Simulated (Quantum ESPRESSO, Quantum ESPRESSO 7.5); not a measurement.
# PbF2 (fluorite type): gap and tunnelling decay against the lattice constant

Wanted: energy, gap and decay constants of PbF2 (fluorite type) over a range of lattice constants.

Main program and level: Quantum ESPRESSO 7.5; plane-wave DFT, PBE, GBRV ultrasoft pseudopotentials.

## 1. The starting structure

It takes space group Fm-3m (No. 225, cubic). Conventional cell: a = 5.569 Å, b = 5.569 Å, c = 5.569 Å, α = 90.00°, β = 90.00°, γ = 90.00°. Pb has 8 F at 2.41 Å nearest. F has 4 Pb at 2.41 Å nearest. Farther neighbours and most contacts between anions are not listed.

## 2. Self-consistent run, a = 5.569 Å

pwcond needs a cell whose third axis lies along the current and stands perpendicular to the other two.

Contents of a0.scf.in:

```
&control
  prefix = 'a0.scf'
  outdir = './out'
  pseudo_dir = './pseudo'
  calculation = 'scf'
  tprnfor = .true.
/
&system
  ibrav = 0
  nat = 6
  ntyp = 2
  ecutwfc = 40
  ecutrho = 200
  occupations = 'fixed'
  nbnd = 32
/
&electrons
  conv_thr = 1e-09
  mixing_beta = 0.6
  electron_maxstep = 120
/
ATOMIC_SPECIES
  Pb  207.2000  pb_pbe_v1.uspp.F.UPF
  F   18.9984  f_pbe_v1.4.uspp.F.UPF
CELL_PARAMETERS angstrom
  3.93787766442788 0.00000000000000 0.00000000000000
  0.00000000000000 3.93787766442788 0.00000000000000
  0.00000000000000 0.00000000000000 5.56900000000000
ATOMIC_POSITIONS crystal
  Pb  0.000000000000 0.000000000000 0.000000000000
  F   0.500000000000 0.000000000000 0.250000000000
  F   0.000000000000 0.500000000000 0.250000000000
  Pb  0.500000000000 0.500000000000 0.500000000000
  F   0.500000000000 0.000000000000 0.750000000000
  F   0.000000000000 0.500000000000 0.750000000000
K_POINTS automatic
  6 6 6 0 0 0
```

Started as:

```bash
$ OMP_NUM_THREADS=1 mpirun -n 4 pw.x -nk 4 -in a0.scf.in > a0.scf.out
```

The log of the run:

```text
Program PWSCF v.7.5 starts
[citation notice left out]

     Parallel version (MPI & OpenMP), running on       4 processor cores
     Number of MPI processes:                 4
     Threads/MPI process:                     1

     MPI processes distributed on     1 nodes
[...]
Current dimensions of program PWSCF are:
     Max number of different atomic species (ntypx) = 10
     Max number of k-points (npk) =  40000
     Max angular momentum in pseudopotentials (lmaxx) =  4
     Found identity + ( -0.5000 -0.5000 -0.5000) symmetry
     This is a supercell, fractional translations are disabled
     Message from routine setup:
     using ibrav=0 with symmetry is DISCOURAGED, use correct ibrav instead

     K-points division:     npool     =       4
     Subspace diagonalization in iterative solution of the eigenvalue problem:
     a serial algorithm will be used

     G-vector sticks info
     --------------------
     sticks:   dense  smooth     PW     G-vecs:    dense   smooth      PW
     Sum         877     697    221                27803    19763    3379

     Using Slab Decomposition

     bravais-lattice index     =            0
     lattice parameter (alat)  =       7.4415  a.u.
     unit-cell volume          =     582.7714 (a.u.)^3
     number of atoms/cell      =            6
     number of atomic types    =            2
     number of electrons       =        56.00
     number of Kohn-Sham states=           32
     kinetic-energy cutoff     =      40.0000  Ry
     charge density cutoff     =     200.0000  Ry
     scf convergence threshold =      1.0E-09
     mixing beta               =       0.6000
     number of iterations used =            8  plain     mixing
     Exchange-correlation=  SLA  PW   PBX  PBC
                           (   1   4   3   4   0   0   0)

     celldm(1)=   7.441510  celldm(2)=   0.000000  celldm(3)=   0.000000
     celldm(4)=   0.000000  celldm(5)=   0.000000  celldm(6)=   0.000000

     crystal axes: (cart. coord. in units of alat)
               a(1) = (   1.000000   0.000000   0.000000 )
               a(2) = (   0.000000   1.000000   0.000000 )
               a(3) = (   0.000000   0.000000   1.414214 )

     reciprocal axes: (cart. coord. in units 2 pi/alat)
               b(1) = (  1.000000  0.000000  0.000000 )
               b(2) = (  0.000000  1.000000  0.000000 )
               b(3) = (  0.000000  0.000000  0.707107 )

     PseudoPot. # 1 for Pb read from file:
     ./pseudo/pb_pbe_v1.uspp.F.UPF
     Pseudo is Ultrasoft + core correction, Zval = 14.0
     Generated by new atomic code, or converted to UPF format
     Using radial grid of  899 points,  6 beta functions with:
                l(1) =   0
                l(2) =   0
                l(3) =   1
                l(4) =   1
                l(5) =   2
                l(6) =   2
     Q(r) pseudized with  6 coefficients,  rinner =    1.000   1.000   1.000
                                                       1.000   1.000

     PseudoPot. # 2 for F  read from file:
     ./pseudo/f_pbe_v1.4.uspp.F.UPF
     Pseudo is Ultrasoft, Zval =  7.0
     Generated by new atomic code, or converted to UPF format
     Using radial grid of  799 points,  4 beta functions with:
                l(1) =   0
                l(2) =   0
                l(3) =   1
                l(4) =   1
     Q(r) pseudized with  8 coefficients,  rinner =    0.950   0.950   0.950

     atomic species   valence    mass     pseudopotential
     Pb               14.00   207.20000     Pb( 1.00)
     F                 7.00    18.99840     F ( 1.00)

     16 Sym. Ops., with inversion, found

   Cartesian axes

     site n.     atom                  positions (alat units)
         1        Pb     tau(   1) = (   0.0000000   0.0000000   0.0000000  )
         2        F      tau(   2) = (   0.5000000   0.0000000   0.3535534  )
         3        F      tau(   3) = (   0.0000000   0.5000000   0.3535534  )
         4        Pb     tau(   4) = (   0.5000000   0.5000000   0.7071068  )
         5        F      tau(   5) = (   0.5000000   0.0000000   1.0606602  )
         6        F      tau(   6) = (   0.0000000   0.5000000   1.0606602  )

     number of k points=    40
                       cart. coord. in units 2pi/alat
        k(    1) = (   0.0000000   0.0000000   0.0000000), wk =   0.0092593
        k(    2) = (   0.0000000   0.0000000   0.1178511), wk =   0.0185185
        k(    3) = (   0.0000000   0.0000000   0.2357023), wk =   0.0185185
        k(    4) = (   0.0000000   0.0000000  -0.3535534), wk =   0.0092593
        k(    5) = (   0.0000000   0.1666667   0.0000000), wk =   0.0370370
        k(    6) = (   0.0000000   0.1666667   0.1178511), wk =   0.0740741
        k(    7) = (   0.0000000   0.1666667   0.2357023), wk =   0.0740741
        k(    8) = (   0.0000000   0.1666667  -0.3535534), wk =   0.0370370
        k(    9) = (   0.0000000   0.3333333   0.0000000), wk =   0.0370370
        k(   10) = (   0.0000000   0.3333333   0.1178511), wk =   0.0740741
[...]
k(   40) = (  -0.5000000  -0.5000000  -0.3535534), wk =   0.0092593

     Dense  grid:    27803 G-vectors     FFT dimensions: (  36,  36,  48)

     Smooth grid:    19763 G-vectors     FFT dimensions: (  30,  30,  45)

     Estimated max dynamical RAM per process >      55.86 MB

     Estimated total dynamical RAM >     203.08 MB

     Check: negative core charge=   -0.000009

     Initial potential from superposition of free atoms

     starting charge      55.9953, renormalised to      56.0000

     negative rho (up, down):  2.795E-02 0.000E+00
     Starting wfcs are   34 randomized atomic wfcs

     total cpu time spent up to now is        1.1 secs

     per-process dynamical memory:    38.3 Mb

     Self-consistent Calculation

     iteration #  1     ecut=    40.00 Ry     beta= 0.60
     Davidson diagonalization with overlap
     ethr =  1.00E-02,  avg # of iterations =  2.1

     negative rho (up, down):  2.554E-02 0.000E+00

     total cpu time spent up to now is        1.6 secs

     total energy              =    -522.74270387 Ry
     estimated scf accuracy    <       0.84897292 Ry

     iteration #  2     ecut=    40.00 Ry     beta= 0.60
[...]
negative rho (up, down):  2.619E-02 0.000E+00

[...]
total energy              =    -522.99559023 Ry
     estimated scf accuracy    <       0.54157157 Ry

     iteration #  3     ecut=    40.00 Ry     beta= 0.60
[...]
negative rho (up, down):  2.569E-02 0.000E+00

[...]
total energy              =    -523.09982332 Ry
     estimated scf accuracy    <       0.00503040 Ry

     iteration #  4     ecut=    40.00 Ry     beta= 0.60
[...]
negative rho (up, down):  2.573E-02 0.000E+00

[...]
total energy              =    -523.10054705 Ry
     estimated scf accuracy    <       0.00070438 Ry

     iteration #  5     ecut=    40.00 Ry     beta= 0.60
[...]
negative rho (up, down):  2.597E-02 0.000E+00

[...]
total energy              =    -523.10074042 Ry
     estimated scf accuracy    <       0.00004610 Ry

     iteration #  6     ecut=    40.00 Ry     beta= 0.60
[...]
negative rho (up, down):  2.639E-02 0.000E+00

[...]
total energy              =    -523.10077339 Ry
     estimated scf accuracy    <       0.00000804 Ry

     iteration #  7     ecut=    40.00 Ry     beta= 0.60
[...]
negative rho (up, down):  2.635E-02 0.000E+00

[...]
total energy              =    -523.10077454 Ry
     estimated scf accuracy    <       0.00000146 Ry

     iteration #  8     ecut=    40.00 Ry     beta= 0.60
[...]
negative rho (up, down):  2.628E-02 0.000E+00

[...]
total energy              =    -523.10077485 Ry
     estimated scf accuracy    <       0.00000010 Ry

     iteration #  9     ecut=    40.00 Ry     beta= 0.60
[...]
negative rho (up, down):  2.629E-02 0.000E+00

[...]
total energy              =    -523.10077487 Ry
     estimated scf accuracy    <       0.00000020 Ry

     iteration # 10     ecut=    40.00 Ry     beta= 0.60
[...]
negative rho (up, down):  2.630E-02 0.000E+00

[...]
total energy              =    -523.10077489 Ry
     estimated scf accuracy    <       0.00000001 Ry

     iteration # 11     ecut=    40.00 Ry     beta= 0.60
[...]
negative rho (up, down):  2.630E-02 0.000E+00

[...]
End of self-consistent calculation

          k = 0.0000 0.0000 0.0000 (  2477 PWs)   bands (ev):

   -14.4196 -13.9422 -13.7824 -13.3852  -6.4208  -6.4208  -6.4207  -6.3320
    -6.2366  -6.2365  -6.2188  -6.2188  -6.1873  -5.9165   0.5056   3.1054
     3.1054   3.6771   4.6556   4.6556   4.6556   5.1416   5.1417   5.1417
     5.6707   5.7461   5.7461   8.3332  12.8086  15.2918  15.2918  15.2918

          k = 0.0000 0.0000 0.1179 (  2505 PWs)   bands (ev):

   -14.3896 -13.9764 -13.7576 -13.4138  -6.4082  -6.4082  -6.3843  -6.3243
    -6.2418  -6.2334  -6.2334  -6.2333  -6.1906  -5.9478   0.6461   3.1904
     3.1904   3.2211   4.4997   4.4997   4.7159   5.2228   5.2228   5.5852
     5.5940   5.7149   5.7149   8.1805  12.8006  14.8350  15.4256  15.4256

          k = 0.0000 0.0000 0.2357 (  2525 PWs)   bands (ev):

   -14.3064 -14.0680 -13.6886 -13.4904  -6.3731  -6.3731  -6.3044  -6.2868
    -6.2722  -6.2722  -6.2569  -6.2243  -6.1997  -6.0350   1.0506   2.4333
     3.4300   3.4300   4.1641   4.1641   4.8861   5.3639   5.3639   5.3916
     5.6290   5.6290   6.3488   7.7460  12.9194  14.0122  15.7770  15.7770

          k = 0.0000 0.0000-0.3536 (  2486 PWs)   bands (ev):

   -14.1893 -14.1893 -13.5914 -13.5914  -6.3236  -6.3236  -6.3236  -6.3236
    -6.2795  -6.2795  -6.2120  -6.2120  -6.1583  -6.1583   1.6710   1.6710
     3.7782   3.7782   3.7782   3.7782   5.1311   5.1311   5.5056   5.5056
     5.5056   5.5056   7.1037   7.1037  13.3234  13.3234  16.2254  16.2254

          k = 0.0000 0.1667 0.0000 (  2505 PWs)   bands (ev):

   -14.3608 -13.9202 -13.8057 -13.4410  -6.4056  -6.3969  -6.3426  -6.3177
    -6.2421  -6.2332  -6.2306  -6.2000  -6.1752  -5.9613   0.5418   2.9237
     3.1603   3.2459   4.4429   4.4769   4.7142   5.0111   5.2786   5.3797
     5.6560   5.6901   6.0221   8.4111  13.3426  14.5773  15.4989  15.5315

          k = 0.0000 0.1667 0.1179 (  2502 PWs)   bands (ev):

   -14.3330 -13.9519 -13.7823 -13.4670  -6.3969  -6.3968  -6.3133  -6.3017
    -6.2513  -6.2369  -6.2369  -6.1945  -6.1942  -5.9791   0.6699   2.7036
     3.2404   3.3242   4.4020   4.5452   4.5452   5.1149   5.1149   5.3422
     5.6003   5.6246   6.3518   8.3028  13.2772  14.3641  15.6180  16.0700

[...]
highest occupied, lowest unoccupied level (ev):     8.5089   12.8006

!    total energy              =    -523.10077489 Ry
     estimated scf accuracy    <          3.7E-11 Ry

     The total energy is the sum of the following terms:
     one-electron contribution =    -133.51679820 Ry
     hartree contribution      =     111.41670532 Ry
     xc contribution           =    -164.79362379 Ry
     ewald contribution        =    -336.20705822 Ry

     convergence has been achieved in  11 iterations

     negative rho (up, down):  2.630E-02 0.000E+00

     Forces acting on atoms (cartesian axes, Ry/au):

     atom    1 type  1   force =     0.00000000    0.00000000    0.00000000
     atom    2 type  2   force =     0.00000000    0.00000000   -0.00000004
     atom    3 type  2   force =     0.00000000    0.00000000   -0.00000004
     atom    4 type  1   force =     0.00000000    0.00000000    0.00000000
     atom    5 type  2   force =     0.00000000    0.00000000    0.00000004
     atom    6 type  2   force =     0.00000000    0.00000000    0.00000004

     Total force =     0.000000     Total SCF correction =     0.000000
     SCF correction compared to forces is large: reduce conv_thr to get better values

[...]
=------------------------------------------------------------------------------=
   JOB DONE.
=------------------------------------------------------------------------------=
```

Elapsed: 8.9 s, on 4 MPI ranks of AMD EPYC 9R45, shared host; peak memory 0.4 GiB.

This step gave:

* free energy: -7117.1486 eV
* valence top, on the run's zero: 8.509 eV
* conduction bottom, on the run's zero: 12.80 eV
* gap by band count: 4.292 eV

[end of part 1 of 4]

[Logs are printed without paths, hosts, clocks, repeated set-up lines and the standing remarks that a program may print on its own settings, such as how far it seeks lower states.]

[Hosts, paths, dates, database ids (printed as entryN), source tags and the programs' standing remarks are cut or masked in the printed files.]

[Maps of the electrostatic potential energy from the unnamed code leave out the sawtooth potential of an applied field or a dipole correction, so their vacuum need not be flat; planar profiles and work functions include it.]
